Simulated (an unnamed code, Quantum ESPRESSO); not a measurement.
# Conductance against width: vacuum gaps between two Mo(110) faces, part 2 of 6

How fast does transmission decay with width? The series: vacuum gaps between two Mo(110) faces.

Quantum ESPRESSO 7.5; plane-wave DFT, PBE, PseudoDojo norm-conserving pseudopotentials; cross-check by the unnamed code with PAW datasets.

So far. Step 2 (Self-consistent run, 3 Å): The run needed 14 iterations to bring the estimated error under 1e-07 Ry; the largest force on any atom, held or free, is 1.31 eV/Å.

**3. Transmission with pwcond.x, 3 Å**

Level of this step: transmission by pwcond, lead and junction from one cell; plane-wave DFT, PBE, PseudoDojo norm-conserving pseudopotentials (Quantum ESPRESSO).

prefixt takes both regions from one run: the lead from 0 to bdl, the scattering region from bdl to bds (units of alat). ikind = 1 puts the same lead on both sides. The program's T_tot counts both spins in a run without spin; the tables below give T per spin.

The input, j0.cond.in:

```
&inputcond
  outdir = './out'
  prefixt = 'j0.scf'
  tran_file = 'j0.cond.dat'
  bdl = 1.4142135633
  bds = 11.5559688070
  ikind = 1
  ewind = 4.0
  epsproj = 1e-05
  nz1 = 7
  energy0 = 0.4
  denergy = -0.4
/
73
  0.00000000 0.00000000 0.00390625
  0.00000000 0.06250000 0.00781250
  0.00000000 0.12500000 0.00781250
  0.00000000 0.18750000 0.00781250
  0.00000000 0.25000000 0.00781250
  0.00000000 0.31250000 0.00781250
  0.00000000 0.37500000 0.00781250
  0.00000000 0.43750000 0.00781250
  0.00000000 0.50000000 0.00390625
  0.06250000 0.00000000 0.01562500
  0.06250000 0.12500000 0.01562500
  0.06250000 0.18750000 0.01562500
  0.06250000 0.25000000 0.01562500
  0.06250000 0.31250000 0.01562500
  0.06250000 0.37500000 0.01562500
  0.06250000 0.43750000 0.01562500
  0.06250000 0.50000000 0.01562500
  0.12500000 0.00000000 0.01562500
  0.12500000 0.06250000 0.00781250
  0.12500000 0.18750000 0.01562500
  0.12500000 0.25000000 0.01562500
  0.12500000 0.31250000 0.01562500
  0.12500000 0.37500000 0.01562500
  0.12500000 0.43750000 0.01562500
  0.12500000 0.50000000 0.01562500
  0.12500000 0.56250000 0.00781250
  0.18750000 0.00000000 0.01562500
  0.18750000 0.06250000 0.01562500
  0.18750000 0.25000000 0.01562500
  0.18750000 0.31250000 0.01562500
  0.18750000 0.37500000 0.01562500
  0.18750000 0.43750000 0.01562500
  0.18750000 0.50000000 0.01562500
  0.18750000 0.56250000 0.01562500
  0.25000000 0.00000000 0.01562500
  0.25000000 0.06250000 0.01562500
  0.25000000 0.12500000 0.00781250
  0.25000000 0.31250000 0.01562500
  0.25000000 0.37500000 0.01562500
  0.25000000 0.43750000 0.01562500
  0.25000000 0.50000000 0.01562500
  0.25000000 0.56250000 0.01562500
  0.25000000 0.62500000 0.00781250
  0.31250000 0.00000000 0.01562500
  0.31250000 0.06250000 0.01562500
  0.31250000 0.12500000 0.01562500
  0.31250000 0.37500000 0.01562500
  0.31250000 0.43750000 0.01562500
  0.31250000 0.50000000 0.01562500
  0.31250000 0.56250000 0.01562500
  0.31250000 0.62500000 0.01562500
  0.37500000 0.00000000 0.01562500
  0.37500000 0.06250000 0.01562500
  0.37500000 0.12500000 0.01562500
  0.37500000 0.18750000 0.00781250
  0.37500000 0.43750000 0.01562500
  0.37500000 0.50000000 0.01562500
  0.37500000 0.56250000 0.01562500
  0.37500000 0.62500000 0.01562500
  0.37500000 0.68750000 0.00781250
  0.43750000 0.00000000 0.01562500
  0.43750000 0.06250000 0.01562500
  0.43750000 0.12500000 0.01562500
  0.43750000 0.18750000 0.01562500
  0.43750000 0.50000000 0.01562500
  0.43750000 0.56250000 0.01562500
  0.43750000 0.62500000 0.01562500
  0.43750000 0.68750000 0.01562500
  0.50000000 0.00000000 0.00781250
  0.50000000 0.06250000 0.01562500
  0.50000000 0.12500000 0.01562500
  0.50000000 0.18750000 0.01562500
  0.50000000 0.25000000 0.00781250
3
```

Started as:

```
$ OMP_NUM_THREADS=1 mpirun -n 8 pwcond.x -in j0.cond.in > j0.cond.out
```

Log:

```text
[banner, memory and clock lines left out]
Program PWCOND v.7.5 starts

          URL

     ./out/j0.scf.save/

     IMPORTANT: XC functional enforced from input :
     Exchange-correlation= PBE
                           (   1   4   3   4   0   0   0)
     Any further DFT definition will be discarded
     Please, verify this is what you really want

     Reading collected, re-writing distributed wavefunctions

===== INPUT FILE containing all the regions =====

     GEOMETRY:

     lattice parameter (alat)  =       5.9715  a.u.
     the volume                =    1739.9999 (a.u.)^3
     the cross section         =      25.2149 (a.u.)^2
     l of the unit cell        =      11.5560 (alat)
     number of atoms/cell      =           16
     number of atomic types    =            1

     crystal axes: (cart. coord. in units of alat)
               a(1) = (  1.0000  0.0000  0.0000 )
               a(2) = (  0.5000  0.7071  0.0000 )
               a(3) = (  0.0000  0.0000 11.5560 )

   Cartesian axes

     site n.     atom                  positions (alat units)
          1        Mo     tau(  1)=(  0.0000  0.0000 11.5560  )
          2        Mo     tau(  2)=(  0.5000  0.0000  0.7071  )
          3        Mo     tau(  3)=(  0.0000  0.0000  1.4142  )
          4        Mo     tau(  4)=(  0.5000  0.0000  2.1213  )
          5        Mo     tau(  5)=(  0.0000  0.0000  2.8284  )
          6        Mo     tau(  6)=(  0.5000  0.0000  3.5355  )
          7        Mo     tau(  7)=(  0.0000  0.0000  4.2426  )
          8        Mo     tau(  8)=(  0.5000  0.0000  4.9497  )
          9        Mo     tau(  9)=(  0.0000  0.0000  5.8991  )
         10        Mo     tau( 10)=(  0.5000  0.0000  6.6062  )
         11        Mo     tau( 11)=(  0.0000  0.0000  7.3133  )
         12        Mo     tau( 12)=(  0.5000  0.0000  8.0204  )
         13        Mo     tau( 13)=(  0.0000  0.0000  8.7275  )
         14        Mo     tau( 14)=(  0.5000  0.0000  9.4346  )
         15        Mo     tau( 15)=(  0.0000  0.0000 10.1418  )
         16        Mo     tau( 16)=(  0.5000  0.0000 10.8489  )

     nr1s                      =           36
     nr2s                      =           27
     nr3s                      =          375
     nr1sx                     =           36
     nr2sx                     =           27
     nr3sx                     =          375
     nr1                       =           36
     nr2                       =           27
     nr3                       =          375
     nr1x                      =           36
     nr2x                      =           27
     nr3x                      =          375

 _______________________________
  Radii of nonlocal spheres:

     type       ibeta     ang. mom.          radius (alat units)
       Mo         1         0                    0.2378
       Mo         2         0                    0.2428
       Mo         3         1                    0.2395
       Mo         4         1                    0.2428
       Mo         5         2                    0.2277
       Mo         6         2                    0.2277
----- General information -----

--- T calc. with identical leads (ikind=1) ---

     nrx                       =           36
     nry                       =           27
     nz1                       =            7

     energy0               =         4.0E-01
     denergy               =        -4.0E-01
     nenergy               =          3
     ecut2d                =         7.2E+01
     ewind                 =         4.0E+00
     epsproj               =         1.0E-05

     number of k_|| points=   73
                       cryst. coord.
        k(    1) = (   0.0000000   0.0000000), wk =   0.0039062
        k(    2) = (   0.0000000   0.0625000), wk =   0.0078125
        k(    3) = (   0.0000000   0.1250000), wk =   0.0078125
        k(    4) = (   0.0000000   0.1875000), wk =   0.0078125
        k(    5) = (   0.0000000   0.2500000), wk =   0.0078125
        k(    6) = (   0.0000000   0.3125000), wk =   0.0078125
        k(    7) = (   0.0000000   0.3750000), wk =   0.0078125
        k(    8) = (   0.0000000   0.4375000), wk =   0.0078125
        k(    9) = (   0.0000000   0.5000000), wk =   0.0039062
        k(   10) = (   0.0625000   0.0000000), wk =   0.0156250
        k(   11) = (   0.0625000   0.1250000), wk =   0.0156250
        k(   12) = (   0.0625000   0.1875000), wk =   0.0156250
        k(   13) = (   0.0625000   0.2500000), wk =   0.0156250
        k(   14) = (   0.0625000   0.3125000), wk =   0.0156250
        k(   15) = (   0.0625000   0.3750000), wk =   0.0156250
        k(   16) = (   0.0625000   0.4375000), wk =   0.0156250
        k(   17) = (   0.0625000   0.5000000), wk =   0.0156250
        k(   18) = (   0.1250000   0.0000000), wk =   0.0156250
        k(   19) = (   0.1250000   0.0625000), wk =   0.0078125
        k(   20) = (   0.1250000   0.1875000), wk =   0.0156250
        k(   21) = (   0.1250000   0.2500000), wk =   0.0156250
        k(   22) = (   0.1250000   0.3125000), wk =   0.0156250
        k(   23) = (   0.1250000   0.3750000), wk =   0.0156250
        k(   24) = (   0.1250000   0.4375000), wk =   0.0156250
        k(   25) = (   0.1250000   0.5000000), wk =   0.0156250
        k(   26) = (   0.1250000   0.5625000), wk =   0.0078125
        k(   27) = (   0.1875000   0.0000000), wk =   0.0156250
        k(   28) = (   0.1875000   0.0625000), wk =   0.0156250
        k(   29) = (   0.1875000   0.2500000), wk =   0.0156250
        k(   30) = (   0.1875000   0.3125000), wk =   0.0156250
        k(   31) = (   0.1875000   0.3750000), wk =   0.0156250
        k(   32) = (   0.1875000   0.4375000), wk =   0.0156250
        k(   33) = (   0.1875000   0.5000000), wk =   0.0156250
        k(   34) = (   0.1875000   0.5625000), wk =   0.0156250
        k(   35) = (   0.2500000   0.0000000), wk =   0.0156250
        k(   36) = (   0.2500000   0.0625000), wk =   0.0156250
        k(   37) = (   0.2500000   0.1250000), wk =   0.0078125
        k(   38) = (   0.2500000   0.3125000), wk =   0.0156250
        k(   39) = (   0.2500000   0.3750000), wk =   0.0156250
        k(   40) = (   0.2500000   0.4375000), wk =   0.0156250
        k(   41) = (   0.2500000   0.5000000), wk =   0.0156250
        k(   42) = (   0.2500000   0.5625000), wk =   0.0156250
        k(   43) = (   0.2500000   0.6250000), wk =   0.0078125
        k(   44) = (   0.3125000   0.0000000), wk =   0.0156250
        k(   45) = (   0.3125000   0.0625000), wk =   0.0156250
        k(   46) = (   0.3125000   0.1250000), wk =   0.0156250
        k(   47) = (   0.3125000   0.3750000), wk =   0.0156250
        k(   48) = (   0.3125000   0.4375000), wk =   0.0156250
[...]
235        1       1        0        1   taunew( 235)=(  0.5000  0.0000  9.4346)
      236        1       2        0        1   taunew( 236)=(  0.5000  0.0000  9.4346)
      237        1       3        1        1   taunew( 237)=(  0.5000  0.0000  9.4346)
      238        1       3        1        2   taunew( 238)=(  0.5000  0.0000  9.4346)
      239        1       3        1        3   taunew( 239)=(  0.5000  0.0000  9.4346)
      240        1       4        1        1   taunew( 240)=(  0.5000  0.0000  9.4346)
      241        1       4        1        2   taunew( 241)=(  0.5000  0.0000  9.4346)
      242        1       4        1        3   taunew( 242)=(  0.5000  0.0000  9.4346)
      243        1       5        2        1   taunew( 243)=(  0.5000  0.0000  9.4346)
      244        1       5        2        2   taunew( 244)=(  0.5000  0.0000  9.4346)
      245        1       5        2        3   taunew( 245)=(  0.5000  0.0000  9.4346)
      246        1       5        2        4   taunew( 246)=(  0.5000  0.0000  9.4346)
      247        1       5        2        5   taunew( 247)=(  0.5000  0.0000  9.4346)
      248        1       6        2        1   taunew( 248)=(  0.5000  0.0000  9.4346)
      249        1       6        2        2   taunew( 249)=(  0.5000  0.0000  9.4346)
      250        1       6        2        3   taunew( 250)=(  0.5000  0.0000  9.4346)
      251        1       6        2        4   taunew( 251)=(  0.5000  0.0000  9.4346)
      252        1       6        2        5   taunew( 252)=(  0.5000  0.0000  9.4346)
      253        1       1        0        1   taunew( 253)=(  0.0000  0.0000 10.1418)
      254        1       2        0        1   taunew( 254)=(  0.0000  0.0000 10.1418)
      255        1       3        1        1   taunew( 255)=(  0.0000  0.0000 10.1418)
      256        1       3        1        2   taunew( 256)=(  0.0000  0.0000 10.1418)
      257        1       3        1        3   taunew( 257)=(  0.0000  0.0000 10.1418)
      258        1       4        1        1   taunew( 258)=(  0.0000  0.0000 10.1418)
      259        1       4        1        2   taunew( 259)=(  0.0000  0.0000 10.1418)
      260        1       4        1        3   taunew( 260)=(  0.0000  0.0000 10.1418)
      261        1       5        2        1   taunew( 261)=(  0.0000  0.0000 10.1418)
      262        1       5        2        2   taunew( 262)=(  0.0000  0.0000 10.1418)
      263        1       5        2        3   taunew( 263)=(  0.0000  0.0000 10.1418)
      264        1       5        2        4   taunew( 264)=(  0.0000  0.0000 10.1418)
      265        1       5        2        5   taunew( 265)=(  0.0000  0.0000 10.1418)
      266        1       6        2        1   taunew( 266)=(  0.0000  0.0000 10.1418)
      267        1       6        2        2   taunew( 267)=(  0.0000  0.0000 10.1418)
      268        1       6        2        3   taunew( 268)=(  0.0000  0.0000 10.1418)
      269        1       6        2        4   taunew( 269)=(  0.0000  0.0000 10.1418)
      270        1       6        2        5   taunew( 270)=(  0.0000  0.0000 10.1418)
 ngper, shell number =          139          32
 ngper, n2d =          139          79
---  E-Ef =    0.4000000  k =    0.0000000   0.0000000
---  ie =          1  ik =          1
 Nchannels of the left tip =            2
 Right moving states:
   k1(2pi/a)   k2(2pi/a)   E-Ef (eV)
  -0.2059140  -0.0000000   0.4000000
   0.4172276   0.0000000   0.4000000
 Left moving states:
   k1(2pi/a)   k2(2pi/a)   E-Ef (eV)
   0.2059140  -0.0000000   0.4000000
  -0.4172276   0.0000000   0.4000000

 to transmit
 Band j to band i transmissions and reflections:
    j         i     |T_ij|^2    |R_ij|^2

    1 -->     1     0.68334     0.31666
    1 -->     2     0.00000     0.00000
   Total T_j, R_j =    0.68334  0.31666

    2 -->     1     0.00000     0.00000
    2 -->     2     0.10245     0.89755
   Total T_j, R_j =    0.10245  0.89755

E-Ef(ev), T(x2 spins) =    0.4000000   1.5715801
---  E-Ef =    0.0000000  k =    0.0000000   0.0000000
---  ie =          2  ik =          1
 Nchannels of the left tip =            2
 Right moving states:
   k1(2pi/a)   k2(2pi/a)   E-Ef (eV)
  -0.2522533  -0.0000000   0.0000000
   0.3626476   0.0000000   0.0000000
 Left moving states:
   k1(2pi/a)   k2(2pi/a)   E-Ef (eV)
   0.2522533  -0.0000000   0.0000000
  -0.3626476   0.0000000   0.0000000

 to transmit
 Band j to band i transmissions and reflections:
    j         i     |T_ij|^2    |R_ij|^2

    1 -->     1     0.73732     0.26268
    1 -->     2     0.00000     0.00000
   Total T_j, R_j =    0.73732  0.26268

    2 -->     1     0.00000     0.00000
    2 -->     2     0.07901     0.92099
   Total T_j, R_j =    0.07901  0.92099

E-Ef(ev), T(x2 spins) =    0.0000000   1.6326575
---  E-Ef =   -0.4000000  k =    0.0000000   0.0000000
---  ie =          3  ik =          1
 Nchannels of the left tip =            2
 Right moving states:
   k1(2pi/a)   k2(2pi/a)   E-Ef (eV)
  -0.2990439  -0.0000000  -0.4000000
   0.3001824   0.0000000  -0.4000000
 Left moving states:
   k1(2pi/a)   k2(2pi/a)   E-Ef (eV)
   0.2990439  -0.0000000  -0.4000000
  -0.3001824   0.0000000  -0.4000000

 to transmit
 Band j to band i transmissions and reflections:
    j         i     |T_ij|^2    |R_ij|^2

    1 -->     1     0.75689     0.24311
    1 -->     2     0.00000     0.00000
   Total T_j, R_j =    0.75689  0.24311

    2 -->     1     0.00000     0.00000
    2 -->     2     0.05201     0.94799
   Total T_j, R_j =    0.05201  0.94799

E-Ef(ev), T(x2 spins) =   -0.4000000   1.6177987
 ngper, shell number =          143          77
 ngper, n2d =          143          82
[... further energies and points left out ...]
---  E-Ef =    0.4000000  k =    0.5000000   0.2500000
---  ie =          1  ik =         73
 Nchannels of the left tip =            1
 Right moving states:
   k1(2pi/a)   k2(2pi/a)   E-Ef (eV)
   0.3095038   0.0000000   0.4000000
 Left moving states:
   k1(2pi/a)   k2(2pi/a)   E-Ef (eV)
  -0.3095038   0.0000000   0.4000000

 to transmit
 Band j to band i transmissions and reflections:
    j         i     |T_ij|^2    |R_ij|^2

    1 -->     1     0.39073     0.60927
   Total T_j, R_j =    0.39073  0.60927

E-Ef(ev), T(x2 spins) =    0.4000000   0.7814592
---  E-Ef =    0.0000000  k =    0.5000000   0.2500000
---  ie =          2  ik =         73
 Nchannels of the left tip =            1
 Right moving states:
   k1(2pi/a)   k2(2pi/a)   E-Ef (eV)
   0.2239400   0.0000000   0.0000000
 Left moving states:
   k1(2pi/a)   k2(2pi/a)   E-Ef (eV)
  -0.2239400   0.0000000   0.0000000

 to transmit
 Band j to band i transmissions and reflections:
    j         i     |T_ij|^2    |R_ij|^2

    1 -->     1     0.40467     0.59533
   Total T_j, R_j =    0.40467  0.59533

E-Ef(ev), T(x2 spins) =    0.0000000   0.8093345
---  E-Ef =   -0.4000000  k =    0.5000000   0.2500000
---  ie =          3  ik =         73
 Nchannels of the left tip =            1
 Right moving states:
   k1(2pi/a)   k2(2pi/a)   E-Ef (eV)
   0.1141515   0.0000000  -0.4000000
 Left moving states:
   k1(2pi/a)   k2(2pi/a)   E-Ef (eV)
  -0.1141515   0.0000000  -0.4000000

 to transmit
 Band j to band i transmissions and reflections:
    j         i     |T_ij|^2    |R_ij|^2

    1 -->     1     0.33583     0.66417
   Total T_j, R_j =    0.33583  0.66417

E-Ef(ev), T(x2 spins) =   -0.4000000   0.6716521
   T_tot     0.40000      0.12464E+01
   T_tot     0.00000      0.10455E+01
   T_tot    -0.40000      0.10578E+01

Note: The following floating-point exceptions are signalling: IEEE_UNDERFLOW_FLAG
Note: The following floating-point exceptions are signalling: IEEE_UNDERFLOW_FLAG
Note: The following floating-point exceptions are signalling: IEEE_UNDERFLOW_FLAG
Note: The following floating-point exceptions are signalling: IEEE_UNDERFLOW_FLAG
Note: The following floating-point exceptions are signalling: IEEE_UNDERFLOW_FLAG
Note: The following floating-point exceptions are signalling: IEEE_UNDERFLOW_FLAG
Note: The following floating-point exceptions are signalling: IEEE_UNDERFLOW_FLAG
Note: The following floating-point exceptions are signalling: IEEE_UNDERFLOW_FLAG
```

Hardware: 8 MPI ranks of Arm Neoverse N1, shared host.

Read from the output:

| Property | Result |
| --- | --- |
| lead channels at the Fermi level, one spin | 1.094 |
| transmission at the Fermi level, one spin | 0.5228 |
| conductance | 0.5228 G₀ |

Per spin; mean over the k mesh across the current. Table of open channels, zone mean by energy, zero at the Fermi level:

```tsv
energy (eV)	open channels, zone mean
-0.400	0.977
0.000	1.09
0.400	1.41
```

Per spin; mean over the k mesh across the current. Table of transmission, zone mean by energy, zero at the Fermi level:

```tsv
energy (eV)	transmission, zone mean
-0.400	0.529
0.000	0.523
0.400	0.623
```

At 0.000 eV; k in fractions of b1, b2. Transmission by k point, the first 40 of 73 rows:

```tsv
k1	k2	weight	t	channels
0	0	0.003906	0.8163	2
0	0.0625	0.007812	0.7591	2
0	0.125	0.007812	0.6966	3
0	0.1875	0.007812	0.9027	4
0	0.25	0.007812	0.7637	2
0	0.3125	0.007812	0.6748	3
0	0.375	0.007812	0.5888	2
0	0.4375	0.007812	1.099	2
0	0.5	0.003906	0.8498	2
0.0625	0	0.01562	0.8087	2
0.0625	0.125	0.01562	0.1996	1
0.0625	0.1875	0.01562	0.7712	3
0.0625	0.25	0.01562	1.072	2
0.0625	0.3125	0.01562	0.2614	2
0.0625	0.375	0.01562	0.4139	1
0.0625	0.4375	0.01562	1.363	2
0.0625	0.5	0.01562	1.075	2
0.125	0	0.01562	0.4943	2
0.125	0.0625	0.007812	0.8152	2
0.125	0.1875	0.01562	0.3045	1
0.125	0.25	0.01562	0.4753	2
0.125	0.3125	0.01562	0.2149	2
0.125	0.375	0.01562	0	0
0.125	0.4375	0.01562	0.6793	1
0.125	0.5	0.01562	1.265	2
0.125	0.5625	0.007812	1.195	2
0.1875	0	0.01562	0.3519	1
0.1875	0.0625	0.01562	0.4297	1
0.1875	0.25	0.01562	0	0
0.1875	0.3125	0.01562	0	0
0.1875	0.375	0.01562	0	0
0.1875	0.4375	0.01562	0	0
0.1875	0.5	0.01562	0.8111	1
0.1875	0.5625	0.01562	0.8137	2
0.25	0	0.01562	0	0
0.25	0.0625	0.01562	0.5179	1
0.25	0.125	0.007812	0.6445	1
0.25	0.3125	0.01562	0	0
0.25	0.375	0.01562	0	0
0.25	0.4375	0.01562	0	0
```

The run is unpolarised; a magnetic state was not tried, may lie lower and would change T.

(Continued in part 3 of 6.)

[Logs are printed without paths, hosts, clocks, repeated set-up lines and the standing remarks that a program may print on its own settings, such as how far it seeks lower states.]

[Hosts, paths, dates, database ids (printed as entryN), source tags and the programs' standing remarks are cut or masked in the printed files.]

[Maps of the electrostatic potential energy from the unnamed code leave out the sawtooth potential of an applied field or a dipole correction, so their vacuum need not be flat; planar profiles and work functions include it.]
